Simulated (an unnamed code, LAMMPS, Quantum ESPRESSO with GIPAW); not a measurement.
# From local structure to NMR parameters in Si5B4Li4O18

The model is a borosilicate glass of 31 atoms, Si5B4Li4O18, relaxed by DFT.

| atom | surroundings | further | mean bond (Å) | bridge angle (°) |
| --- | --- | --- | --- | --- |
| B6 | B[3] | next 2 Si | 1.379 | 137 |
| B7 | B[4] | next 2 B, 2 Si | 1.488 | 136 |
| B8 | B[3] | next 1 B, 2 Si | 1.375 | 134 |
| B9 | B[3] | next 1 B, 2 Si | 1.382 | 136 |

Q: Estimate the NMR parameters of these atoms (PBE; GIPAW shieldings, PAW field gradients).

Shifts follow from reference lines fitted to measured solids with this functional and these files. 11B: δ = (94.1 − σ) / 0.982, zero at BF3·OEt2, fitted to 4 measured sites in BN, Ca(BH4)2, CaB2Si2O8 and Na2Al2B2O7, with a scatter of 0.19 ppm (standard error over the points kept). Those crystals were relaxed in atoms and cell by the unnamed code on the PAW set used for this model (soft_1). The σ that goes into the line is σ_iso plus the shape term of a spherical sample, 6.8 ppm here. NaBH4 (an ordered model of a disordered phase, 8 ppm off the line) was left out of the boron fit.

σ_iso holds no macroscopic shape term. C_Q is for 11B.

| atom | σ_iso (ppm) | span (ppm) | δ_iso (ppm) | C_Q (MHz) | η_Q |
| --- | --- | --- | --- | --- | --- |
| B6 | 73.4 | 60.7 | 14.2 | 2.46 | 0.55 |
| B7 | 89.0 | 10.2 | -1.8 | 0.36 | 0.98 |
| B8 | 73.0 | 11.2 | 14.5 | 2.54 | 0.16 |
| B9 | 74.2 | 22.2 | 13.4 | 2.42 | 0.30 |

Higher coordination shields B: the mean shift drops by 16 ppm for each further neighbour, judged on single atoms in some classes. Planar BO3 has the far larger coupling (P_Q 2.5 against 0.4 MHz), which broadens its line and pulls it towards the narrow BO4 line, the more so the weaker the magnet. The shares of structural units belong to this one small cell, cooled at 20 K/ps, and are not those of a real glass; strain and the lack of motion tend to raise C_Q of tetrahedral and modifier sites. The k mesh (2×2×2, shifted) is coarse and was not converged for this cell. The reference line of 11B has a scatter of 0.19 ppm.

Measured cost of this study's runs, whether or not they are used above (PBE, Li4Si5B4O18, 31 atoms, k-mesh 2×2×2), on shared hosts:

| program | run | cutoff | hardware | wall time |
| --- | --- | --- | --- | --- |
| unnamed code | SCF and fields at the nuclei | 420 eV | 4 threads of Arm Neoverse V1 | 9.9 s |

Each time is that of one step. Some steps read the files of earlier runs, which need not all be listed here.

[Hosts, paths, dates, database ids (printed as entryN), source tags and the programs' standing remarks are cut or masked in the printed files.]

[Where a shifted k mesh is named, it is that of the shielding runs; field gradients and relaxations by the unnamed code can have run on the unshifted mesh.]

[This study's Quantum ESPRESSO runs used a patched development version (8.0dev).]
